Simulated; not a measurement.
Computed results, one entry a study.

### A hypothetical structure for Nb4C2N

Symmetry: I4/mmm, No. 139, tetragonal system. Conventional cell: a = 4.435 Å, b = 4.435 Å, c = 8.818 Å, α = 90.00°, β = 90.00°, γ = 90.00°. Nearest to Nb lie 2 C at 2.20 Å and 2 N at 2.22 Å. Nb has 1 N at 2.12 Å and 4 C at 2.22 Å nearest. Nearest to N lie 6 Nb at 2.12 to 2.22 Å. Nearest to C lie 6 Nb at 2.20 to 2.22 Å. Farther neighbours and most contacts between anions are not listed.

```xyz
7
Lattice="-2.2176 2.2176 4.4092 2.2176 -2.2176 4.4092 2.2176 2.2176 -4.4092" Properties=species:S:1:pos:R:3 pbc="T T T"
Nb    0.0000    2.2176    0.0000
Nb    0.0000    0.0000    2.1249
Nb    0.0000    0.0000    6.6936
Nb    2.2176    0.0000    0.0000
N     0.0000    0.0000    0.0000
C     0.0000    2.2176    2.2046
C     2.2176    0.0000    2.2046
```

```yaml
method: DFT, r2SCAN, plane-wave PAW, files of the set soft_1, scalar-relativistic, no spin, cell and ions relaxed at zero pressure; PAW set soft_1 (and 1 further level or step)
program: unnamed code
settings_of_one_run: cutoff 500 eV, 9×9×9 k-mesh, Fermi-Dirac occupations, smearing width 0.05 eV, PAW set soft 1
cost: 2 runs, 77 s in all on 4 threads of Arm Neoverse V1, shared host (the runs of this entry)
notes: This run has no spin polarisation although its electron count is odd. Bands cross the Fermi level, so it is a metal or semimetal at this level. The electron count is odd, which forces that without spin polarisation or a larger cell. The runs have no spin, and magnetism wasn’t tested.
space_group_relaxed: I4/mmm
conventional_cell: a = 4.435, b = 4.435, c = 8.818 Å; α = 90.0°, β = 90.0°, γ = 90.0°
volume_per_atom: 12.39 Å³ (guess 12.31)
```

Nb4C2N relaxes to I4/mmm with a = 4.435, b = 4.435 and c = 8.818 Å. The guessed volume was near the relaxed one.

[Logs are printed without paths, hosts, clocks, repeated set-up lines and the standing remarks that a program may print on its own settings, such as how far it seeks lower states.]

[Hosts, paths, dates, database ids (printed as entryN), source tags and the programs' standing remarks are cut or masked in the printed files.]
